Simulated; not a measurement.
# Te2Mo (P6_3/mmc): bands and screening cutoff converge together

Aim: vary empty bands and screening cutoff apart and together in G0W0 on Te2Mo (P6_3/mmc).

Program: an electronic-structure code. Level of theory: G0W0 on PBE, plane waves, PAW; PAW set soft_1. Results are calculated unless marked as measured.

**1. The structure**

The structure is hexagonal, space group P6_3/mmc (No. 194). The conventional cell has a = 3.518 Å, b = 3.518 Å, c = 13.974 Å, α = 90.00°, β = 90.00°, γ = 120.00°. Nearest to Te lie 3 Mo at 2.72 Å. Nearest to Mo lie 6 Te at 2.72 Å. Farther neighbours and most contacts between anions are not listed.

The cell and positions come from the Crystallography Open Database and are kept as given unless a step says otherwise. Spin-orbit coupling is left out unless a step names it.

**2. 120 empty bands, screening to 50 eV**

Now the one-shot GW correction: screening in the RPA, then the self-energy of the levels asked for. This step takes PAW set soft_1 files.

Input file input.yaml:

```yaml
crystal:
  lattice:
    - [3.5182, 0.0, 0.0]
    - [-1.7591, 3.0468505756, 0.0]
    - [0.0, 0.0, 13.9736]
  atoms:
    - { symbol: Te, position: [0.3333333333, 0.6666666667, 0.621] }
    - { symbol: Te, position: [0.6666666667, 0.3333333333, 0.121] }
    - { symbol: Te, position: [0.3333333333, 0.6666666667, 0.879] }
    - { symbol: Te, position: [0.6666666667, 0.3333333333, 0.379] }
    - { symbol: Mo, position: [0.3333333333, 0.6666666667, 0.25] }
    - { symbol: Mo, position: [0.6666666667, 0.3333333333, 0.75] }
kpoints:
  mp_grid: { grid: [6, 6, 2] }
hamiltonian:
  xc: pbe
  pseudopotentials: { kind: paw, paw: { folder: soft_1 } }
scf:
  occupations: { method: fixed }
gw:
  n_empty_bands: 120
  ecut_chi: 50
  qp_bands: [v2, c2]
  qp_kpoints: band_edges
  screening: { model: contour_deformation }
```

Command:

```sh
$ dft run input.yaml --threads 2 --pin off --max-ram 73728MiB --backend cuda --events-out ev --progress --plain --runs-dir out --devices 1 --max-vram 13GiB
```

Numbers of over 12 decimals in the logs are rounded to 6 here.

The program printed:

```text
GPUs: using 1 of 1 available (devices: 1).
Engine: dft, x86_64-unknown-linux-gnu
Pseudopotentials: kind: paw
Pseudopotential: Te, paw, valence charge 16, recommended cutoff 420 eV (normal), soft_1/Te.paw
Pseudopotential: Mo, paw, valence charge 14, recommended cutoff 420 eV (normal), soft_1/Mo.paw
Functional definition: PBE
  parameter kappa = 0.804
  parameter beta = 0.066725
  exchange = pbe_x(kappa = kappa, mu = beta*pi^2/3)
  correlation = pbe_c(beta = beta)
device memory: the entry about to start is reckoned to put 1.9 GiB on a device that reports 62.0 GiB free (of which the cap on the GPU budget leaves the run 13.0 GiB)
GPU FFT provider: cuFFT
GPU libraries: cuBLAS 13.8.2, cuFFT 12.4.0, cuSOLVER 12.3.4
Crystal: 6 atoms, lattice volume = 149.789 Å³
Basis set: ecut = 420 eV, 2909 PW (Γ)
Bands: 56, of which v1, the nominal top of the filled ones, is band 46 counted from 1 (45 counted from 0)
Symmetry: 24 space group operations
Space group: P63/mmc (ITA 194), of the structure as read, at distance tolerance 5.3e-5 Å
k-points: 14 of 72
Non-local potential: Te, projectors of the file, l = 0: 2, l = 1: 2, l = 2: 2, l = 3: 1
Non-local potential: Mo, projectors of the file, l = 0: 3, l = 1: 2, l = 2: 2, l = 3: 1
PAW form: soft (Blöchl's): semilocal exchange-correlation on the pseudo side does not see the compensation charge
PAW one-centre angular grid: Te, 590 points (default); XC on 64 Gauss nodes
PAW one-centre angular grid: Mo, 590 points (default); XC on 64 Gauss nodes
Initial density: superposition of atomic densities (chi_scale 0.1, normalization cell, long waves kept (reshape's long-wave potential 0.01 eV rms))
Initial wavefunctions: pseudopotential atomic-orbital guess
GPU buffer pool allocated for 55296 grid points (all kernels)
GPU transforms: local potential and band sums: pruned to the plane-wave sphere, on 24×24×96
Functional: x = pbe(κ = 0.804, μ = 0.219515), c = pbe(β = 0.066725)
SCF iter   1: F=—  HF=-37835.277720 eV  |F-HF|=—  |Δ(HF+E_count)|=         —  Δρ=5.47e-2  dr2=6.43e0  ethr=3.10e-3  ⟨swp⟩=5.0  Hψ=2550  notcnv=0  defer=95
preconditioner: auto → Resta (q_TF=auto, 2.515 Å⁻¹)  ε∞=6.4  [insulator: Δε(μ)=0.754 eV  Ē_g=7.846 eV  n_scr=52 (ndim 8)  ℏωp=18.2 eV  f_vac=0.007  ε∞_Penn≈6.4]
SCF iter   2: F=—  HF=-37834.198158 eV  |F-HF|=—  |Δ(HF+E_count)|=    1.08e0  Δρ=2.11e-2  dr2=2.48e0  ethr=3.10e-3  ⟨swp⟩=3.0  Hψ=1386  notcnv=0  defer=98
SCF iter   3: F=—  HF=-37833.940722 eV  |F-HF|=—  |Δ(HF+E_count)|=   2.57e-1  Δρ=1.39e-2  dr2=4.25e-1  ethr=2.70e-3  ⟨swp⟩=1.9  Hψ=869  notcnv=0  defer=88
SCF iter   4: F=—  HF=-37833.845632 eV  |F-HF|=—  |Δ(HF+E_count)|=   9.51e-2  Δρ=1.94e-3  dr2=6.95e-3  ethr=4.62e-4  ⟨swp⟩=2.3  Hψ=1069  notcnv=0  defer=104
SCF iter   5: F=—  HF=-37833.847046 eV  |F-HF|=—  |Δ(HF+E_count)|=   1.41e-3  Δρ=6.74e-4  dr2=1.18e-3  ethr=7.56e-6  ⟨swp⟩=2.2  Hψ=1172  notcnv=0  defer=110
SCF iter   6: F=—  HF=-37833.847295 eV  |F-HF|=—  |Δ(HF+E_count)|=   2.49e-4  Δρ=2.19e-4  dr2=1.33e-4  ethr=1.28e-6  ⟨swp⟩=2.0  Hψ=1014  notcnv=0  defer=110
SCF iter   7: F=—  HF=-37833.847354 eV  |F-HF|=—  |Δ(HF+E_count)|=   5.96e-5  Δρ=5.70e-5  dr2=5.43e-6  ethr=1.44e-7  ⟨swp⟩=2.0  Hψ=958  notcnv=0  defer=79
SCF iter   8: F=—  HF=-37833.847362 eV  |F-HF|=—  |Δ(HF+E_count)|=   7.92e-6  Δρ=1.79e-5  dr2=6.12e-7  ethr=5.90e-9  ⟨swp⟩=2.5  Hψ=1295  notcnv=0  defer=40
SCF iter   9: F=-37833.847363 eV  HF=-37833.847363 eV  |F-HF|=7.29e-9  |Δ(HF+E_count)|=   4.74e-7  Δρ=4.86e-6  dr2=2.98e-8  ethr=1.09e-10  ⟨swp⟩=11.6  Hψ=3206  notcnv=0
SCF 1 converged in 9 iterations: F = -37833.847363 eV  dr2 = 2.98e-8
[...]
device memory: the entry about to start is reckoned to put 2.3 GiB (of the 2.4 GiB reckoned in all, the device holds 0.1 GiB already) on a device that reports 65.9 GiB free (of which the cap on the GPU budget leaves the run 13.0 GiB)
NSCF: frozen V_eff on 14 k-points
[...]
device memory: the entry about to start is reckoned to put 2.7 GiB on a device that reports 66.4 GiB free (of which the cap on the GPU budget leaves the run 13.0 GiB)
NSCF: frozen V_eff on 14 k-points
G₀W₀ screening: q 1/14
[... further progress lines ...]
SCF converged after 9 iterations
Free energy (F): -37833.847363 eV
Harris-Foulkes:  -37833.847363 eV  (|F-HF|=7.29e-9)
Internal energy: -37833.847363 eV  (E = F + TS)
E sigma→0 (E₀):  -37833.847363 eV
Fermi energy:    12.459033 eV
--- Per-component energies (eV) ---
  E_band       = -1145.506644
  E_kinetic    = 1536.879433
  E_local      = -8837.586825  (includes V_loc(G=0)·N_el)
  E_nonlocal   = 565.165906
  E_hartree    = 4173.436817
  E_xc         = -842.791662
  E_vxc        = -848.044404  (∫ρ·V_xc dr)
  E_paw        = -25112.329881  (= ΣΔE_a)
  E_vpaw       = -1908.792932  (= ΣTr[D̂ρ^β])
  E_aug_tail   = 0.000465  (compensation charges beyond the density's cutoff)
  E_ewald      = -9316.621616
  E_smearing   = -0.000000  (= −TS)
  E_closure    = -0.000000  (closes the sum)
  Σ components = -37833.847363   (vs F -37833.847363, Δ=0.00e0)
--- Band table (eV; the first three rows and the last of 14) ---
  k-point 0: bands = [... 42 lower, 11.4458, 11.4458, 12.1360, 12.4590, 15.3632, 15.3632, 15.4961, 15.4961, ... 6 higher]
  k-point 1: bands = [... 42 lower, 11.4282, 11.4282, 12.3779, 12.3779, 15.4009, 15.4009, 15.4009, 15.4009, ... 6 higher]
  k-point 2: bands = [... 42 lower, 11.2319, 11.4698, 12.0142, 12.1763, 14.2634, 14.5308, 14.5575, 14.7996, ... 6 higher]
  k-point 13: bands = [... 42 lower, 10.4647, 10.4647, 12.2496, 12.2496, 13.4386, 13.4386, 14.0857, 14.0857, ... 6 higher]
--- G₀W₀: contour deformation, 7 samples at zero and on the imaginary axis and 1 off it, 72 q-points, 120 empty bands' worth ---
  eigenvalues of the whole cell's RPA ε∞ on this k-mesh (on a slab, of 1 + 4πα/V) = 10.7858, 20.3196, 20.3196; static W/v taken at q = 0 is 0.052143
  bands read: the sum over 166 bands ends inside a degenerate multiplet in 1 slot, whose members it reads at an even weight; the widest, k=12: bands 166 to 167 (counted from 1) at 1/2 each
  gw.qp_kpoints: band_edges: 13 of 14 stored k-points solved, in 1 pass; an edge of the gap read off the rows below is read off those points alone
    valence top: of the k-points left out ik 5 came nearest to being solved in a further pass, in band 46 (counted from 1, as in the quasiparticle table): it holds the edge there only if its correction is more favourable than any solved in that band by at least 0.799 eV; those differ by 0.441 eV
    conduction bottom: of the k-points left out ik 5 came nearest to being solved in a further pass, in band 47 (counted from 1, as in the quasiparticle table): it holds the edge there only if its correction is more favourable than any solved in that band by at least 0.553 eV; those differ by 0.265 eV
    ik  band        ε_KS         Σx   Σc(E_QP)       V_xc       Z   E_QP_lin       E_QP  E_QP is
     0    45     12.1360   -16.2208     1.6375   -14.7019  0.7705    12.2543    12.2546  root
     0    46     12.4590   -18.8309     0.8707   -18.5248  0.7342    13.0201    13.0237  root
     0    47     15.3632   -12.6050    -3.5140   -16.8101  0.7365    16.0720    16.0543  root
     0    48     15.3632   -12.6050    -3.5140   -16.8101  0.7365    16.0720    16.0543  root
     1    45     12.3779   -18.2160     1.0667   -17.6139  0.7421    12.8398    12.8425  root
     1    46     12.3779   -18.2160     1.0667   -17.6139  0.7421    12.8398    12.8425  root
     1    47     15.4009   -12.5790    -3.5388   -16.8018  0.7341    16.1012    16.0850  root
     1    48     15.4009   -12.5790    -3.5388   -16.8018  0.7341    16.1012    16.0850  root
     2    45     12.0142   -18.6408     1.1584   -18.0010  0.7312    12.5287    12.5328  root
     2    46     12.1763   -16.2962     1.5729   -14.8719  0.7711    12.3245    12.3248  root
     2    47     14.2634   -13.0681    -3.4839   -17.2409  0.7360    14.9715    14.9522  root
     2    48     14.5308   -13.5313    -3.5222   -17.8589  0.7475    15.3581    15.3364  root
     3    45     12.0603   -17.9000     1.2854   -17.0202  0.7436    12.4633    12.4658  root
     3    46     12.0603   -17.9000     1.2854   -17.0202  0.7436    12.4633    12.4658  root
[...]
12    48     13.4317   -15.3426    -3.4490   -19.6460  0.7201    14.3089    14.2862  root
    13    45     12.2496   -18.0650     0.7530   -17.8521  0.7261    12.7862    12.7898  root
    13    46     12.2496   -18.0650     0.7530   -17.8521  0.7261    12.7862    12.7898  root
    13    47     13.4386   -15.3377    -3.4514   -19.6430  0.7201    14.3153    14.2925  root
    13    48     13.4386   -15.3377    -3.4514   -19.6430  0.7201    14.3153    14.2925  root
```

Run time: 18 s. Hardware: 1 × NVIDIA H100 80GB HBM3 (shared by 6 runs) with 2 threads of AMD EPYC 7R13 (Zen 3), shared host; peak memory 1.2 GiB.

Reading the cycles: dr2 is the Hartree energy of the density residual (eV), the measure of convergence; HF is the Harris–Foulkes estimate of the energy, which meets the free energy F at convergence.

Numbers from this step:

```yaml
bands_summed: 166
rpa_eps_infinity_on_this_mesh_eigenvalues: 10.79, 20.32, 20.32
plane_waves_in_the_screening_matrix: 113
q_points_in_the_mesh: 72
g0w0_gap_on_the_mesh: 0.9268 eV
k_of_the_valence_top: 0, 0, 0
k_of_the_conduction_bottom: 0.1667, 0.1667, 0
starting_gap_on_the_mesh: 0.8263 eV
z_at_the_valence_top: 0.7342
z_at_the_conduction_bottom: 0.7455
least_direct_g0w0_gap_on_the_computed_points: 1.304 eV
```

The gap on the mesh goes from 0.83 eV to 0.93 eV, a correction of +0.10 eV. Between the two edge states, bare exchange in place of the xc potential would open the gap by 4.04 eV, and correlation takes back 3.94 eV.

**3. 624 empty bands, screening to 50 eV**

input.yaml: that of step 2 with these lines changed.

```diff
@@ -20,3 +20,3 @@
 gw:
-  n_empty_bands: 120
+  n_empty_bands: 624
   ecut_chi: 50
```

The program printed:

```text
GPUs: using 1 of 1 available (devices: 1).
[...]
GPU FFT provider: cuFFT
GPU libraries: cuBLAS 13.8.2, cuFFT 12.4.0, cuSOLVER 12.3.4
Crystal: 6 atoms, lattice volume = 149.789 Å³
Basis set: ecut = 420 eV, 2909 PW (Γ)
Bands: 56, of which v1, the nominal top of the filled ones, is band 46 counted from 1 (45 counted from 0)
Symmetry: 24 space group operations
[...]
k-points: 14 of 72
[...]
1    48     15.4009   -12.5790    -3.8840   -16.8018  0.7341    15.7434    15.7398  root
[...]
13    45     12.2496   -18.0650     0.4142   -17.8521  0.7258    12.4503    12.4509  root
    13    46     12.2496   -18.0650     0.4142   -17.8521  0.7258    12.4503    12.4509  root
    13    47     13.4386   -15.3377    -3.8057   -19.6430  0.7197    13.9441    13.9382  root
    13    48     13.4386   -15.3377    -3.8057   -19.6430  0.7197    13.9441    13.9382  root
[key lines of the parts left out:]
SCF converged after 9 iterations
Free energy (F): -37833.847363 eV
Fermi energy:    12.459033 eV
```

It took 51 s on 1 × NVIDIA H100 80GB HBM3 (shared by 6 runs) with 2 threads; peak memory 1.9 GiB; 79 s of CPU time.

Numbers from this step:

```
bands summed                                 : 670
RPA ε∞ on this mesh (eigenvalues)            : 10.79, 20.35, 20.35
plane waves in the screening matrix          : 113
G0W0 gap on the mesh                         : 0.9359 eV
k of the valence top                         : 0, 0, 0
k of the conduction bottom                   : 0.1667, 0.1667, 0
starting gap on the mesh                     : 0.8263 eV
least direct G0W0 gap on the computed points : 1.298 eV
```

Against the run with 6×6×2 mesh, 120 empty bands, screening to 50 eV, PAW set soft_1 files, the gap moves by +0.009 eV.

**4. 340 empty bands, screening to 100 eV**

Another rung: the empty bands reach about as high as the screening cutoff, so the two stay in balance.

input.yaml: that of step 3 with these lines changed.

```diff
@@ -20,4 +20,4 @@
 gw:
-  n_empty_bands: 624
-  ecut_chi: 50
+  n_empty_bands: 340
+  ecut_chi: 100
   qp_bands: [v2, c2]
```

The program printed:

```text
GPUs: using 1 of 1 available (devices: 1).
[...]
GPU FFT provider: cuFFT
GPU libraries: cuBLAS 13.8.2, cuFFT 12.4.0, cuSOLVER 12.3.4
Crystal: 6 atoms, lattice volume = 149.789 Å³
Basis set: ecut = 420 eV, 2909 PW (Γ)
Bands: 56, of which v1, the nominal top of the filled ones, is band 46 counted from 1 (45 counted from 0)
Symmetry: 24 space group operations
[...]
k-points: 14 of 72
[...]
1    48     15.4009   -12.5790    -4.0122   -16.8018  0.7277    15.6129    15.6115  root
[...]
13    45     12.2496   -18.0650     0.3437   -17.8521  0.7184    12.3802    12.3805  root
    13    46     12.2496   -18.0650     0.3437   -17.8521  0.7184    12.3802    12.3805  root
    13    47     13.4386   -15.3377    -3.8766   -19.6430  0.7108    13.8717    13.8673  root
    13    48     13.4386   -15.3377    -3.8766   -19.6430  0.7108    13.8717    13.8673  root
[key lines of the parts left out:]
SCF converged after 9 iterations
Free energy (F): -37833.847363 eV
Fermi energy:    12.459033 eV
```

Wall time 35 s (1 × NVIDIA H100 80GB HBM3 (shared by 6 runs) with 2 threads); peak memory 1.7 GiB; 42 s of CPU time.

The G0W0 gap on the mesh is 0.983 eV.

**5. 1767 empty bands, screening to 100 eV**

input.yaml: that of step 4 with these lines changed.

```diff
@@ -20,3 +20,3 @@
 gw:
-  n_empty_bands: 340
+  n_empty_bands: 1767
   ecut_chi: 100
```

The program printed:

```text
GPUs: using 1 of 1 available (devices: 1).
[...]
GPU FFT provider: cuFFT
GPU libraries: cuBLAS 13.8.2, cuFFT 12.4.0, cuSOLVER 12.3.4
Crystal: 6 atoms, lattice volume = 149.789 Å³
Basis set: ecut = 420 eV, 2909 PW (Γ)
Bands: 56, of which v1, the nominal top of the filled ones, is band 46 counted from 1 (45 counted from 0)
Symmetry: 24 space group operations
[...]
k-points: 14 of 72
[...]
1    48     15.4009   -12.5790    -4.1780   -16.8018  0.7269    15.4458    15.4457  root
[...]
13    45     12.2496   -18.0650     0.1958   -17.8521  0.7183    12.2325    12.2326  root
    13    46     12.2496   -18.0650     0.1958   -17.8521  0.7183    12.2325    12.2326  root
    13    47     13.4386   -15.3377    -4.0392   -19.6430  0.7107    13.7063    13.7048  root
    13    48     13.4386   -15.3377    -4.0392   -19.6430  0.7107    13.7063    13.7048  root
[key lines of the parts left out:]
SCF converged after 9 iterations
Free energy (F): -37833.847363 eV
Fermi energy:    12.459033 eV
```

Elapsed: 7.9 min, on 1 × NVIDIA H100 80GB HBM3 (shared by 6 runs) with 2 threads; peak memory 4.8 GiB; 13 min of CPU time.

The G0W0 gap on the mesh is 0.994 eV.

**6. 120 empty bands, screening to 150 eV**

input.yaml: that of step 5 with these lines changed.

```diff
@@ -20,4 +20,4 @@
 gw:
-  n_empty_bands: 1767
-  ecut_chi: 100
+  n_empty_bands: 120
+  ecut_chi: 150
   qp_bands: [v2, c2]
```

The program printed:

```text
GPUs: using 1 of 1 available (devices: 1).
[...]
GPU FFT provider: cuFFT
GPU libraries: cuBLAS 13.8.2, cuFFT 12.4.0, cuSOLVER 12.3.4
Crystal: 6 atoms, lattice volume = 149.789 Å³
Basis set: ecut = 420 eV, 2909 PW (Γ)
Bands: 56, of which v1, the nominal top of the filled ones, is band 46 counted from 1 (45 counted from 0)
Symmetry: 24 space group operations
[...]
k-points: 14 of 72
[...]
1    48     15.4009   -12.5790    -3.5870   -16.8018  0.7279    16.0506    16.0367  root
[...]
13    45     12.2496   -18.0650     0.7739   -17.8521  0.7162    12.8069    12.8106  root
    13    46     12.2496   -18.0650     0.7739   -17.8521  0.7162    12.8069    12.8106  root
    13    47     13.4386   -15.3377    -3.4231   -19.6430  0.7071    14.3480    14.3208  root
    13    48     13.4386   -15.3377    -3.4231   -19.6430  0.7071    14.3480    14.3208  root
[key lines of the parts left out:]
SCF converged after 9 iterations
Free energy (F): -37833.847363 eV
Fermi energy:    12.459033 eV
```

The job ended after 24 s (1 × NVIDIA H100 80GB HBM3 (shared by 6 runs) with 2 threads; peak memory 2 GiB).

The G0W0 gap on the mesh is 0.954 eV.

**7. 624 empty bands, screening to 150 eV**

input.yaml: that of step 6 with these lines changed.

```diff
@@ -20,3 +20,3 @@
 gw:
-  n_empty_bands: 120
+  n_empty_bands: 624
   ecut_chi: 150
```

The program printed:

```text
GPUs: using 1 of 1 available (devices: 1).
[...]
GPU FFT provider: cuFFT
GPU libraries: cuBLAS 13.8.2, cuFFT 12.4.0, cuSOLVER 12.3.4
Crystal: 6 atoms, lattice volume = 149.789 Å³
Basis set: ecut = 420 eV, 2909 PW (Γ)
Bands: 56, of which v1, the nominal top of the filled ones, is band 46 counted from 1 (45 counted from 0)
Symmetry: 24 space group operations
[...]
k-points: 14 of 72
[...]
1    48     15.4009   -12.5790    -4.1792   -16.8018  0.7269    15.4446    15.4445  root
[...]
13    45     12.2496   -18.0650     0.1987   -17.8521  0.7155    12.2355    12.2355  root
    13    46     12.2496   -18.0650     0.1987   -17.8521  0.7155    12.2355    12.2355  root
    13    47     13.4386   -15.3377    -4.0320   -19.6430  0.7064    13.7136    13.7119  root
    13    48     13.4386   -15.3377    -4.0320   -19.6430  0.7064    13.7136    13.7119  root
[key lines of the parts left out:]
SCF converged after 9 iterations
Free energy (F): -37833.847363 eV
Fermi energy:    12.459033 eV
```

Wall time 90 s (1 × NVIDIA H100 80GB HBM3 (shared by 6 runs) with 2 threads); peak memory 2.5 GiB; 2.3 min of CPU time.

The G0W0 gap on the mesh is 1.006 eV.

(Continued in part 2 of 2.)

[Paths, hosts, dates, memory and timing lines, banners, echoed tables and standing remarks are left out of the program output.]

[Logs are printed without paths, hosts, clocks, repeated set-up lines and the standing remarks that a program may print on its own settings, such as how far it seeks lower states.]

[Runs of the session that timed out or met a known fault of the program may be left out.]

[Cells called generated may have been cut or substituted from an entry of the Crystallography Open Database or the Materials Project.]

[Hosts, paths, dates, database ids (printed as entryN), source tags and the programs' standing remarks are cut or masked in the printed files.]
